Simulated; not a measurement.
# CoSi2/ZnS/CoSi2: the effect of an inserted layer, part 2 of 3

What does a monolayer at the interface do to tunnelling in CoSi2/ZnS/CoSi2? Both electrodes are CoSi2 fluorite(111); the barrier is ZnS wurtzite(0001) (whole bilayers). In the first transport cell, after relaxation, the nearest pair of electrode and barrier is Si–S at 2.33 Å, along the normal, at the lower face and Si–Zn at 2.50 Å, along the normal, at the upper one. Added layers are forced onto the same net, whatever their own spacing. All share a net of side 3.79 Å, which strains the lower electrode by +0.0 % and the barrier by -1.6 %, against typed lattice constants near PBE's. The first steps treat the bulk electrodes alone.

PBE DFT, plane waves, PAW files (the session's first sound run).

So far, transmission at the Fermi level (a spin, zone mean): step 4 (transmission over a wide range of energy, inserted clean, atomic planes in the …) 0.0450; step 5 (conductance, inserted clean, atomic planes in the barrier 4) 0.0335.

**6. Relaxing the interfaces, 13 atoms, inserted 1 monolayer of Ta at the left face**

This step: PBE DFT, plane waves, PAW files.

System of this step: CoSi2/1 monolayer of Ta/ZnS/CoSi2. The cell holds 13 atoms: 6 Si, 2 Co, 1 Ta, 2 S and 2 Zn. Cell: a = 3.790 Å, b = 3.790 Å, c = 33.185 Å, α = 90.0°, β = 90.0°, γ = 120.0°. Vacuum lies along c.

The new interface needs a relaxation of its own, since bond lengths at the faces set the dipole and the overlap. A short slab in vacuum serves: only the barrier and the layers next to it are taken over, and later cells can add or drop layers in the barrier's middle. The dipole correction removes the field that unlike faces would set up across the vacuum.

The input, input.yaml:

```yaml
crystal:
  lattice:
    - [3.79, 0.0, 0.0]
    - [-1.895, 3.2822362803, 0.0]
    - [0.0, 0.0, 33.1849361649]
  atoms:
    - { symbol: Si, position: [0.33333333, 0.66666667, 0.2410732376] }
    - { symbol: Si, position: [0.0, 0.0, 0.2877005719] }
    - { symbol: Co, position: [0.33333333, 0.66666667, 0.311014239] }
    - { symbol: Si, position: [0.66666667, 0.33333333, 0.3343279061] }
    - { symbol: Ta, position: [0.0, 0.0, 0.3898235881] }
    - { symbol: S, position: [0.0, 0.0, 0.4741992213] }
    - { symbol: Zn, position: [0.33333333, 0.66666667, 0.4978423848] }
    - { symbol: S, position: [0.33333333, 0.66666667, 0.5703096421] }
    - { symbol: Zn, position: [0.0, 0.0, 0.5939528057] }
    - { symbol: Si, position: [0.0, 0.0, 0.6656720939] }
    - { symbol: Co, position: [0.33333333, 0.66666667, 0.688985761] }
    - { symbol: Si, position: [0.66666667, 0.33333333, 0.7122994281] }
    - { symbol: Si, position: [0.33333333, 0.66666667, 0.7589267624] }
kpoints:
  mp_grid: { grid: [8, 8, 1] }
scf:
  occupations: { method: fermi_dirac, width: 0.1 }
  max_iter: 150
hamiltonian:
  xc: pbe
efield:
  axis: 3
  dipole_correction: true
relax:
  f_tol: 0.04
  max_steps: 60
output:
  forces: true
```

Launch:

```sh
> dft run input.yaml --threads 8 --pin off --max-ram 24576MiB --backend cpu --events-out ev --progress --plain --runs-dir out
```

Run time: 35 s. Hardware: 8 threads of Intel Xeon Platinum 8259CL at 2.50GHz (Skylake/Cascade Lake), shared host; peak memory 1.5 GiB.

This run has no spin polarisation although its electron count is odd.

The steps of the relaxation:

| step | energy less that of the first step (eV) | largest force component (eV/Å) |
| --- | --- | --- |
| 1 | 0.0000 | 1.7212 |
| 2 | -1.0215 | 1.2544 |
| 3 | -1.5073 | 0.6025 |
| 4 | -1.6612 | 0.5443 |
| 5 | -1.6803 | 0.3697 |
| 6 | -1.7109 | 0.0879 |
| 7 | -1.7121 | 0.0194 |

The run keeps the 6 symmetry operations that it works with, so distortions that break them were not tested.

The atoms that moved most (Å):

```
atom     dx     dy      dz  length
 Co3  0.000  0.000   0.638   0.638
 Si1  0.000  0.000   0.584   0.584
 Si4  0.000  0.000   0.515   0.515
 Si2  0.000  0.000   0.394   0.394
  S6  0.000  0.000  -0.358   0.358
Si13  0.000  0.000  -0.354   0.354
  S8  0.000  0.000  -0.324   0.324
Co11  0.000  0.000  -0.282   0.282
```

Final coordinates:

```cif
data_structure
_symmetry_space_group_name_H-M 'P 1'
_symmetry_Int_Tables_number 1
_cell_length_a 3.7900
_cell_length_b 3.7900
_cell_length_c 33.1849
_cell_angle_alpha 90.000
_cell_angle_beta 90.000
_cell_angle_gamma 120.000
_cell_volume 412.81
loop_
_atom_site_label
_atom_site_type_symbol
_atom_site_fract_x
_atom_site_fract_y
_atom_site_fract_z
_atom_site_occupancy
Si1 Si 0.33333 0.66667 0.25868 1
Si2 Si 0.00000 0.00000 0.29956 1
Co3 Co 0.33333 0.66667 0.33023 1
Si4 Si 0.66667 0.33333 0.34983 1
Ta5 Ta 0.00000 0.00000 0.38938 1
S6 S 0.00000 0.00000 0.46341 1
Zn7 Zn 0.33333 0.66667 0.49012 1
S8 S 0.33333 0.66667 0.56055 1
Zn9 Zn 0.00000 0.00000 0.58721 1
Si10 Si 0.00000 0.00000 0.66225 1
Co11 Co 0.33333 0.66667 0.68047 1
Si12 Si 0.66667 0.33333 0.70617 1
Si13 Si 0.33333 0.66667 0.74826 1
```

Numbers from this step:

```
free energy               : -32443.0520 eV
Fermi energy              : 2.881 eV
work function, lower face : 5.321 eV
dipole moment             : 0.03043 e·Å
dipole field              : 0.01334 V/Å
```

The largest force component on a free atom ends at 0.019 eV/Å. The work functions of the outer faces are 5.32 and 4.88 eV.

**7. Transmission over a wide range of energy, inserted 1 monolayer of Ta at the left face, gap between the electrodes 10.37 Å**

This step: PBE DFT, plane waves, PAW files; ballistic transmission by layer matching between semi-infinite leads.

System of this step: CoSi2/1 monolayer of Ta/ZnS/CoSi2. The cell holds 57 atoms: 18 Co, 34 Si, 1 Ta, 2 S and 2 Zn. Cell: a = 3.790 Å, b = 3.790 Å, c = 75.089 Å, α = 90.0°, β = 90.0°, γ = 120.0°. Regions: left electrode, 26 atoms (9 Co and 17 Si); barrier, 5 atoms (1 Ta, 2 S and 2 Zn); right electrode, 26 atoms (17 Si and 9 Co). Vacuum lies along c.

A wide window again for the changed junction, to set beside the clean one.

The input, input.yaml:

```yaml
crystal:
  lattice:
    - [3.79, 0.0, 0.0]
    - [-1.895, 3.2822362803, 0.0]
    - [0.0, 0.0, 75.0890629629]
  atoms:
    - { symbol: Co, position: [0.66666667, 0.33333333, 0.0932226309] }
    - { symbol: Si, position: [0.0, 0.0, 0.103490737] }
    - { symbol: Si, position: [0.66666667, 0.33333333, 0.1241274736] }
    - { symbol: Co, position: [0.0, 0.0, 0.1343955797] }
    - { symbol: Si, position: [0.33333333, 0.66666667, 0.1446636858] }
    - { symbol: Si, position: [0.0, 0.0, 0.1653004223] }
    - { symbol: Co, position: [0.33333333, 0.66666667, 0.1755685284] }
    - { symbol: Si, position: [0.66666667, 0.33333333, 0.1858366345] }
[... 45 atom lines left out ...]
    - { symbol: Co, position: [0.66666667, 0.33333333, 0.8656044203] }
    - { symbol: Si, position: [0.0, 0.0, 0.8758725264] }
    - { symbol: Si, position: [0.66666667, 0.33333333, 0.896509263] }
    - { symbol: Co, position: [0.0, 0.0, 0.9067773691] }
kpoints:
  mp_grid: { grid: [8, 8, 1] }
scf:
  occupations: { method: fermi_dirac, width: 0.1 }
  max_iter: 150
hamiltonian:
  xc: pbe
output:
  transmission:
    kmesh: [12, 12]
    e_range: [-3, 3]
    de: 0.1
    leads: [[11, 14], [43, 46]]
  dos: { projected: true, e_range: [-6, 5], de: 0.05 }
  write_potential: true
  write_density: true
  volumetric_format: npy
  elf: true
```

It took 4.5 min on 8 threads; peak memory 10 GiB.

Numbers from this step:

```yaml
free_energy: -132284.8379 eV
fermi_energy: 9.447 eV
transmission_at_the_fermi_level_a_spin_zone_mean: 0.04863
channels_of_the_lower_lead: 1.271
channels_of_the_upper_lead: 1.271
potential_step_in_the_lower_lead: 13.5 meV
```

One spin. Table of transmission, zone mean by energy, zero at the Fermi level:

```
energy (eV)  transmission, zone mean
      -3.00                   0.0329
      -2.80                   0.0333
      -2.70                   0.0306
      -2.60                   0.0521
      -2.50                   0.0262
      -2.40                   0.0640
      -2.30                   0.0875
      -2.20                   0.0609
      -2.00                  0.00750
      -1.90                   0.0214
      -1.70                   0.0103
      -1.50                   0.0127
      -1.40                  0.00294
      -1.20                  0.00784
      -1.10                   0.0263
      -0.90                  0.00815
      -0.70                   0.0131
      -0.60                   0.0441
      -0.40                   0.0402
      -0.20                    0.156
      -0.10                   0.0932
       0.00                   0.0486
       0.10                   0.0309
       0.20                   0.0227
       0.40                   0.0182
       0.60                   0.0131
       0.70                   0.0108
       0.90                  0.00672
       1.10                   0.0373
       1.20                   0.0348
       1.40                   0.0470
       1.50                   0.0626
       1.60                    0.116
       1.70                   0.0982
       1.90                   0.0423
       2.00                    0.111
       2.20                    0.175
       2.40                    0.326
       2.50                    0.276
       2.70                    0.253
       2.80                    0.226
       3.00                    0.173
```

One spin. The open channels, zone mean by energy, zero at the Fermi level:

```
energy (eV)  lower lead  upper lead
      -3.00        1.52        1.52
      -2.80        1.31        1.31
      -2.70        1.19        1.19
      -2.50        1.15        1.15
      -2.40        1.27        1.27
      -2.20        1.56        1.56
      -2.00        1.49        1.49
      -1.90        1.88        1.88
      -1.70        2.04        2.04
      -1.50        1.19        1.28
      -1.40       0.944       0.944
      -1.20        1.59        1.59
      -1.10        1.76        1.76
      -0.90        1.55        1.55
      -0.70        1.88        1.88
      -0.60        1.88        1.88
      -0.40        1.73        1.73
      -0.20        1.56        1.56
      -0.10        1.35        1.35
       0.00        1.27        1.27
       0.10        1.23        1.23
       0.20        1.15        1.15
       0.40        1.02        1.02
       0.60       0.896       0.896
       0.70       0.896       0.896
       0.90       0.597       0.597
       1.10       0.556       0.556
       1.20       0.597       0.597
       1.40       0.431       0.431
       1.50       0.514       0.514
       1.70       0.924       0.924
       1.90        1.05        1.05
       2.00        1.30        1.30
       2.20        1.63        1.63
       2.40        2.09        2.09
       2.50        1.80        1.80
       2.70        1.35        1.35
       2.80        1.23        1.23
       3.00       0.833       0.833
```

Transmission over k1 and k2. At 0.0000 eV from the Fermi level.

Ten even steps from '0' (0.000) to '9' (0.149):
```
093003900000
036404630000
004699640000
000976790000
034962269430
096672127669
003496226943
000009767900
000004699640
000003640463
000000930039
000000000000
```
Columns: k1 (b1) from -0.5 to 0.417; rows upwards: k2 (b2) from -0.5 to 0.417.

Open channels of the lower lead over k1 and k2. At 0.0000 eV from the Fermi level.

Values, 12 rows by 12 columns:
```
0.00 1.00 1.00 1.00 1.00 1.00 1.00 0.00 0.00 0.00 0.00 0.00
1.00 1.00 2.00 2.00 1.00 2.00 2.00 1.00 1.00 0.00 0.00 0.00
1.00 1.00 2.00 2.00 2.00 2.00 2.00 2.00 1.00 1.00 0.00 0.00
1.00 1.00 1.00 2.00 3.00 3.00 3.00 2.00 1.00 1.00 1.00 0.00
0.00 1.00 2.00 2.00 3.00 3.00 3.00 3.00 2.00 2.00 1.00 0.00
0.00 1.00 2.00 2.00 3.00 3.00 3.00 3.00 3.00 2.00 2.00 1.00
0.00 0.00 1.00 2.00 2.00 3.00 3.00 3.00 3.00 2.00 2.00 1.00
1.00 0.00 1.00 1.00 1.00 2.00 3.00 3.00 3.00 2.00 1.00 1.00
1.00 0.00 0.00 1.00 1.00 2.00 2.00 2.00 2.00 2.00 2.00 1.00
1.00 0.00 0.00 0.00 1.00 1.00 2.00 2.00 1.00 2.00 2.00 1.00
0.00 0.00 0.00 0.00 0.00 0.00 1.00 1.00 1.00 1.00 1.00 1.00
0.00 0.00 1.00 1.00 1.00 0.00 0.00 0.00 1.00 1.00 1.00 0.00
```
Columns: k1 (b1) from -0.5 to 0.417; rows upwards: k2 (b2) from -0.5 to 0.417.

Projected DOS an atom over height of the atomic layer and energy from the Fermi level. Layers: Co Si Si Co Si Si Co Si Si Co Si Si Co Si Si Co Si Si Co Si Si Co Si Si Co Si Ta S Zn S Zn Si Co Si Si Co Si Si Co Si Si Co Si Si Co Si Si Co Si Si Co Si Si Co Si Si Co; projections on atoms miss part of the total, and the computed bands can run out at the top of the range; a column is the mean of 4 neighbouring layers, the last of those left over.

Values in states/eV, 22 rows by 15 columns, each cell a mean:
```
0.23 0.25 0.24 0.20 0.23 0.25 0.27 0.18 0.24 0.24 0.24 0.23 0.27 0.27 0.14
0.35 0.43 0.43 0.37 0.40 0.43 0.36 0.28 0.39 0.40 0.41 0.39 0.45 0.43 0.17
0.26 0.48 0.60 0.62 0.59 0.53 0.37 0.31 0.57 0.65 0.64 0.60 0.54 0.34 0.11
0.42 0.34 0.21 0.21 0.20 0.22 0.28 0.28 0.22 0.19 0.19 0.22 0.27 0.43 0.34
0.44 0.42 0.39 0.33 0.40 0.44 0.51 0.33 0.35 0.36 0.36 0.36 0.43 0.43 0.55
0.62 0.50 0.57 0.60 0.58 0.54 0.73 0.22 0.52 0.62 0.60 0.57 0.53 0.54 0.78
0.41 0.32 0.29 0.32 0.30 0.34 0.73 0.11 0.26 0.28 0.29 0.33 0.30 0.35 0.46
0.32 0.11 0.10 0.10 0.10 0.18 0.53 0.09 0.14 0.11 0.10 0.10 0.11 0.23 0.53
0.33 0.15 0.15 0.17 0.15 0.16 0.43 0.18 0.29 0.16 0.15 0.16 0.14 0.20 0.61
0.43 0.23 0.24 0.27 0.22 0.19 0.49 0.13 0.30 0.21 0.24 0.27 0.23 0.27 0.89
0.98 0.49 0.45 0.54 0.44 0.35 0.74 0.17 0.60 0.46 0.45 0.55 0.49 0.45 2.53
1.82 0.66 0.71 1.01 0.74 0.59 0.42 0.17 0.98 0.76 0.71 1.03 0.68 0.55 5.54
1.95 0.83 0.81 1.38 0.82 0.93 0.72 0.15 1.46 0.77 0.80 1.38 0.82 0.92 4.22
1.71 1.30 1.26 2.37 1.24 1.20 0.90 0.29 2.26 1.30 1.28 2.32 1.29 1.30 1.81
0.83 0.63 0.66 1.08 0.66 0.76 1.36 0.61 1.21 0.63 0.65 1.10 0.62 0.73 0.76
0.85 0.52 0.50 0.72 0.49 0.49 0.99 0.56 0.65 0.49 0.50 0.70 0.51 0.72 0.74
0.78 0.52 0.52 0.67 0.54 0.49 1.14 0.76 0.64 0.57 0.55 0.68 0.56 0.76 0.53
0.78 0.94 0.95 1.07 0.95 0.74 0.77 0.36 0.96 0.90 0.93 1.07 0.92 0.88 0.32
0.38 0.60 0.62 0.67 0.63 0.69 0.80 0.40 0.68 0.63 0.62 0.65 0.62 0.49 0.13
0.26 0.41 0.42 0.39 0.39 0.46 0.68 0.33 0.37 0.40 0.39 0.39 0.41 0.34 0.09
0.19 0.28 0.26 0.25 0.29 0.34 0.42 0.35 0.28 0.27 0.28 0.25 0.27 0.26 0.07
0.18 0.29 0.27 0.25 0.26 0.28 0.39 0.45 0.23 0.26 0.27 0.24 0.27 0.25 0.06
```
Columns: height of the atomic layer (Å) from 8.55 to 68.1 (not evenly spaced); rows upwards: energy from the Fermi level (eV) from -6 to 5.

Electrostatic potential energy in the ca plane at fractional y = 0.000, with atoms of Si and Co and Ta and S and Zn within 0.2 Å of it. With pseudopotentials it is smooth inside the atoms' cores, unlike the true potential.

Ten even steps from '0' (-45 eV) to '9' (14 eV), each cell a mean:
```
99999999999999999996100487300278500158999999
99999999999999999998534788643688753579999999
99999999999999999999888999888899988889999999
99999999999999999999999998899889999988899988
99999999999999999999999998888888999988888888
99999999999999999999999998899889999988889988
99999999999999999999999999988999998899999999
99999999999999999998767899866899876789999999
99999999999999999997312688411478621268999999
99999999999999999985000377200168400048999999
```
Columns run along c (16.0 Å, from fractional 0.00 to 0.21 of the cell; values clipped at the 3rd and 97th percentile), rows up along a (3.8 Å). Atoms in or near the plane, at fractional coordinates: Si at (0.10, 0.00), Co at (0.13, 0.00), Si at (0.17, 0.00).

ELF in the ca plane at fractional y = 0.000, with atoms of Si and Co and Ta and S and Zn within 0.2 Å of it. It is the smooth field of the valence electrons, not physical close to the nuclei.

Ten even steps from '0' (0.00) to '9' (0.97), each cell a mean:
```
34322473269524742245326546438833785100111000
36654564223224654565323666227888874100121111
45665554432344555655442222124677742101343211
54444334555554334444555322111233221113566531
53323333566653333334566543210011111124677641
54333334566653333334565433210122111124677631
54555444444444445544554221113456531112455321
45665554222234555665432454126788863101222111
35533563246424752355315667438866885100111000
24233473389724743234227415538710585100111000
```
Columns run along c (16.0 Å, from fractional 0.33 to 0.55 of the cell), rows up along a (3.8 Å). Atoms in or near the plane, at fractional coordinates: Si at (0.35, 0.00), Co at (0.38, 0.00), Si at (0.41, 0.00), Ta at (0.45, 0.00), S at (0.48, 0.00), Zn at (0.54, 0.00).

Valence density in the ca plane at fractional y = 0.000, with atoms of Si and Co and Ta and S and Zn within 0.2 Å of it. It is the smooth field of the valence electrons, not physical close to the nuclei.

Ten steps, logarithmic in the rise over the least value, from '0' (0 e/Å³) to '9' (35 e/Å³), each cell a mean:
```
00000000000000000011101112588521110111000000
00000000000000000001111111244311111111000000
00000000000000000001111111111111111111100001
00000000000000000001110001111110001111111111
00000000000000000001100001111110001111111111
00000000000000000001110001111110001111111111
00000000000000000001111111111111111111110011
00000000000000000001111111122211111111000000
00000000000000000001111111366421111111000000
00000000000000000011100112599621100011000000
```
Columns run along c (16.0 Å, from fractional 0.00 to 0.21 of the cell), rows up along a (3.8 Å). Atoms in or near the plane, at fractional coordinates: Si at (0.10, 0.00), Co at (0.13, 0.00), Si at (0.17, 0.00).

At the Fermi level the transmission is 0.049, as a zone mean for one spin on this coarse mesh. In the worse lead the potential repeats within 14 meV, which the program lets pass.

**8. Conductance, inserted 1 monolayer of Ta at the left face, gap between the electrodes 10.37 Å**

The conductance of the changed junction, on the mesh and energies of the first conductance run.

input.yaml, as its differences from that of step 7:

```diff
@@ -72,10 +72,5 @@
   transmission:
-    kmesh: [12, 12]
-    e_range: [-3, 3]
-    de: 0.1
+    kmesh: [24, 24]
+    e_range: [-0.26, 0.27]
+    de: 0.0375
     leads: [[11, 14], [43, 46]]
-  dos: { projected: true, e_range: [-6, 5], de: 0.05 }
-  write_potential: true
-  write_density: true
-  volumetric_format: npy
-  elf: true
```

Wall time 4.9 min (8 threads); peak memory 9.7 GiB.

This step gave:

```
transmission at the Fermi level (a spin, zone mean) : 0.04672
channels of the lower lead                          : 1.286
channels of the upper lead                          : 1.286
ballistic conductance of the lower lead             : 8.07e14 S/m²
junction conductance                                : 3.41e13 S/m²
error estimates by source, in the log's order       : 1.6, 2.9, 12.1, 18, 14 %
resistance-area product beyond the leads            : 0.02809 Ω um²
```

One spin. Table of transmission, zone mean by energy, zero at the Fermi level:

```csv
energy (eV),"transmission, zone mean"
-0.260,0.143
-0.223,0.157
-0.185,0.147
-0.147,0.125
-0.110,0.106
-0.072,0.0883
-0.035,0.0792
0.003,0.0467
0.040,0.0361
0.077,0.0299
0.115,0.0263
0.152,0.0234
0.190,0.0219
0.228,0.0215
0.265,0.0212
```

One spin. Open channels, zone mean, lower lead = upper lead against energy, zero at the Fermi level:

```
energy (eV)  open channels, zone mean, lower lead = upper lead
     -0.260                                               1.54
     -0.223                                               1.54
     -0.185                                               1.49
     -0.147                                               1.44
     -0.110                                               1.40
     -0.072                                               1.38
     -0.035                                               1.32
      0.003                                               1.29
      0.040                                               1.26
      0.077                                               1.21
      0.115                                               1.21
      0.152                                               1.20
      0.190                                               1.16
      0.228                                               1.14
      0.265                                               1.09
```

Transmission over k1 and k2. At 0.0025 eV from the Fermi level.

Ten even steps from '0' (0.000) to '9' (0.254):
```
000200000020000000000000
009310000013900000000000
023320000002332000000000
001233210123321000000000
000033323323330000000000
000023365456332000000000
000012665555662100000000
000003554434455300000000
000013454322345431000000
021022553211123552201200
003233654211112456332300
009333364311011346333390
000323365421111245633230
000210225532111235522012
000000013454322345431000
000000000355443445530000
000000000126655556621000
000000000023365456332000
000000000003332332333000
000000000012332101233210
000000000023320000002332
000000000000931000001390
000000000000002000000200
000000000000000000000000
```
Columns: k1 (b1) from -0.5 to 0.458; rows upwards: k2 (b2) from -0.5 to 0.458.

G = 3.4e13 S/m² (1/G = 0.0293 Ω µm²), 1.8 times the clean junction. The largest error estimate is 18 %, from the leads' potential steps. In the worse lead the potential repeats within 14 meV, which the program lets pass, though it still puts 18 % of error on the junction's conductance through them.

(Continued in part 3 of 3.)

[Logs are printed without paths, hosts, clocks, repeated set-up lines and the standing remarks that a program may print on its own settings, such as how far it seeks lower states.]

[Hosts, paths, dates, database ids (printed as entryN), source tags and the programs' standing remarks are cut or masked in the printed files.]
